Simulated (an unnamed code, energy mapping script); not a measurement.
# NiC2S2N2 monolayer: J from the energies of magnetic orders, part 2 of 2

Aim: the exchange couplings of NiC2S2N2 monolayer from the energies of a few collinear orders, and the ordering temperature that they give.

LDA with U = 12 eV on Ni d, ortho-atomic projectors; plane waves, U on orthogonalised atomic orbitals unless named otherwise, collinear spin, no spin–orbit coupling.

So far. Step 4 (Order 2: compensated +−, cell A of 14 atoms): The run ends antiferromagnetic, 2.54 meV a magnetic atom above the parallel order of its cell. Step 5 (Run 3 (parallel; cell B, 14 atoms)): The run ends ferromagnetic. For each magnetic atom its energy differs from the parallel run of the first cell by 0.02 meV, an error that one common reference would have brought in.

## (6) Run 4 (compensated +−; cell B, 14 atoms)

This order reverses 0 of the 2 neighbours at 3.62 Å and 4 of the 4 neighbours at 5.56 Å, counted for an average magnetic atom.

File input.yaml:

```yaml
crystal:
  lattice:
    - [3.61889, 0.0, 0.0]
    - [-3.61889, 10.507, 0.0]
    - [0.0, 0.0, 17.989047]
  atoms:
    - { symbol: Ni, position: [0.0, 0.0, 0.5], spin: 2.0 }
    - { symbol: Ni, position: [0.0, 0.5, 0.5], spin: -2.0 }
    - { symbol: S, position: [0.577327, 0.077327, 0.58308] }
    - { symbol: S, position: [0.577327, 0.577327, 0.58308] }
    - { symbol: S, position: [0.422673, 0.422673, 0.41692] }
    - { symbol: S, position: [0.422673, 0.922673, 0.41692] }
    - { symbol: "N", position: [0.83752, 0.33752, 0.555506] }
    - { symbol: "N", position: [0.83752, 0.83752, 0.555506] }
    - { symbol: "N", position: [0.16248, 0.16248, 0.444494] }
    - { symbol: "N", position: [0.16248, 0.66248, 0.444494] }
    - { symbol: C, position: [0.273509, 0.273509, 0.431851] }
    - { symbol: C, position: [0.273509, 0.773509, 0.431851] }
    - { symbol: C, position: [0.726491, 0.226491, 0.568149] }
    - { symbol: C, position: [0.726491, 0.726491, 0.568149] }
magnetization:
  spin_polarized: true
kpoints:
  mp_grid: { grid: [8, 4, 1] }
hamiltonian:
  xc: lda
  hubbard:
    sites:
      - { species: Ni, l: d, u_eff: 12.0 }
      - { site: 0, l: d, u_eff: 12.0, starting_ns: [{ spin: up, occupation_matrix: ni1_major }, { spin: down, occupation_matrix: ni1_minor }] }
      - { site: 1, l: d, u_eff: 12.0, starting_ns: [{ spin: up, occupation_matrix: ni1_minor }, { spin: down, occupation_matrix: ni1_major }] }
    projectors: ortho-atomic
    occupation_matrices:
      ni1_major:
        matrix:
          - [0.997, 0.0, 0.0, -0.002, 0.0]
          - [0.0, 0.996, 0.0, 0.0, -0.001]
          - [0.0, 0.0, 0.996, 0.002, 0.0]
          - [-0.002, 0.0, 0.002, 0.995, 0.0]
          - [0.0, -0.001, 0.0, 0.0, 0.996]
      ni1_minor:
        matrix:
          - [0.989, 0.0, 0.056, -0.048, 0.0]
          - [0.0, 0.353, 0.0, 0.0, 0.388]
          - [0.056, 0.0, 0.499, 0.403, 0.0]
          - [-0.048, 0.0, 0.403, 0.667, 0.0]
          - [0.0, 0.388, 0.0, 0.0, 0.757]
scf:
  occupations: { method: fermi_dirac, width: 0.05 }
output:
  eigenvalues: true
```

The run is started by

```
dft run input.yaml --threads 4 --pin off --max-ram 8192MiB --backend cpu --events-out ev --progress --plain --runs-dir out
```

Numbers of over 12 decimals in the logs are rounded to 6 here.

The program printed:

```text
[...]
Crystal: 14 atoms, lattice volume = 684.010 Å³
Basis set: ecut = 420 eV, 13327 PW (Γ)
Bands: 64, of which v1, the nominal top of the filled ones, is band 48 counted from 1 (47 counted from 0)
Symmetry: 4 space group operations
[...]
k-points: 13 of 32
[...]
Starting moments: Σ|m| = 4 μB on 2 of 14 sites
[...]
k-point 1 ↑: bands = [... 44 lower, -3.8252, -3.6764, -3.4253, -3.0561, 0.1259, 0.2231, 0.6584, 1.2185, ... 12 higher]
  k-point 2 ↑: bands = [... 44 lower, -3.8787, -3.6797, -3.5879, -3.0500, 0.0924, 0.2203, 0.7073, 1.0252, ... 12 higher]
  k-point 12 ↓: bands = [... 44 lower, -4.6670, -4.1817, -3.7771, -3.3622, -0.1861, 0.3543, 0.5076, 0.7795, ... 12 higher]
Occupation matrices written to <dir>
[key lines of the parts left out:]
SCF converged after 27 iterations
Magnetization: 0.0000 μB (48.0000 up, 48.0000 down)
Free energy (F): -17481.332781 eV
Fermi energy:    -1.655013 eV
```

Wall time 63 s (4 threads of Arm Neoverse V1, shared host); peak memory 2 GiB; 4.1 min of CPU time.

The run ends antiferromagnetic, 0.40 meV a magnetic atom below the parallel order of its cell.

## (7) The fit

Each energy difference is a sum of couplings weighted by the pairs that the order reverses. A few near shells are fitted to the differences by least squares. Energies are those extrapolated to zero occupation width, not the free energies F.

The orders side by side; each is measured from the parallel order in the same cell and on the same mesh:

```tsv
order	atoms	energy (meV a magnetic atom)	moments (μB)	moments kept as typed	opposed neighbours at 3.62, 5.56 Å
parallel in cell A	14	0.00	1.69	yes	0, 0
compensated +− in cell A	14	2.54	1.69	yes	2, 2
parallel in cell B	14	0.00	1.69	yes	0, 0
compensated +− in cell B	14	-0.40	1.69	yes	0, 4
```

The Heisenberg fit (each pair counts twice, positive J is ferromagnetic):

```tsv
pair	distance (Å)	neighbours	J (meV)
Ni–Ni	3.62	2	0.684
Ni–Ni	5.56	4	-0.0494
```

These orders cannot tell some unfitted shells from fitted ones: the value at 5.56 Å holds J(5.56) + J(7.55); other unfitted shells add to the values wholly or in part.

Limits of this fit: couplings between layers, chains or clusters are absent from the fit or under 2 % of the largest, so temperatures below mark short-range order.

In mean field these couplings order at 12.1 K, and give a Curie–Weiss temperature of 9.05 K.

## (8) Finite temperature

Mean field ignores fluctuations and overstates the ordering temperature, so the model is also sampled. The heat capacity peaks where order sets in.

Classical unit spins with these couplings on 38×12×1 copies of a cell that holds the lowest order (912 spins), heat-bath sweeps, cooled from random directions, 1500 sweeps to settle and 4500 measured at each temperature, averaged over 4 runs.

```tsv
T (K)	heat capacity (k_B a spin)
1.45	1.08
2.49	1.13
4.03	1.38
4.55	1.48
5.06	1.40
6.10	1.14
7.64	0.88
8.68	0.74
9.71	0.64
10.7	0.55
12.3	0.45
13.3	0.39
```

The smoothed heat capacity has a broad peak at 4.6 K. An isotropic layer has no long-range order above 0 K, so no order parameter is shown.

## (9) Beside the first set of runs

The first set of orders, under LDA+U (1.98 eV), took 16 min of CPU time summed over its finished orders (seed run apart), these 15 min.

```tsv
quantity	this set	first set
J at 3.62 Å, meV	0.684	4.17
J at 5.56 Å, meV	-0.0494	0.908
ordering temperature, mean field, K	12.1	92.6
heat-capacity peak, Monte Carlo, K	4.6	44.8
```

The coupling that led in the first set goes from 4.17 to 0.684 meV.

## (10) Summary of results

```yaml
lowest_order_tried: compensated +− in cell B
largest_fitted_value_a_combination_of_shells_ni_ni_at_3p62_a: 0.684 meV
ordering_temperature_mean_field: 12.1 K
heat_capacity_peak_monte_carlo: 4.6 K
```

What this shows: Of the orders tried, NiC2S2N2 monolayer prefers the order “compensated +− in cell B” under LDA+U (12 eV), with 0 of 2 neighbours at 3.62 Å and 4 of 4 neighbours at 5.56 Å opposed. The margin is only 0.40 meV a magnetic atom, within reach of the numerical errors of such runs. Orders that were not tried, spirals among them, may lie lower. The coupling at 3.62 Å is 0.16 times that of the first set, at 0.90 times the CPU time. The largest fitted coupling is the Ni–Ni pair at 3.62 Å, ferromagnetic at 0.68 meV, across a ligand at about 94°. A ferromagnetic sign on a path near 90° is what the Goodenough–Kanamori rules expect, though these runs do not test the mechanism. No fitted order reverses the pairs at 7.24 Å, so their coupling is unknown and is set to zero in the model. 2 energy differences fix 2 couplings with none to spare, so the fit tests nothing. In the fitted orders moments change by up to 0.14 % against the parallel run of the same cell, so their size stays put. The fitted couplings above 2 % of the largest link the moments within layers only, where isotropic couplings give no order above 0 K. The peak at 4.6 K marks where short-range order sets in on this finite lattice; real ordering needs anisotropy.

[Logs and program files are shortened in this print: banners, set-up blocks, solver, clock and traceback lines can be left out without a mark of their own.]

[Logs are printed without paths, hosts, clocks, repeated set-up lines and the standing remarks that a program may print on its own settings, such as how far it seeks lower states.]

[Hosts, paths, dates, database ids (printed as entryN), source tags and the programs' standing remarks are cut or masked in the printed files.]

[Where a cell is said to come from a database of computed structures, the database is the Materials Project.]
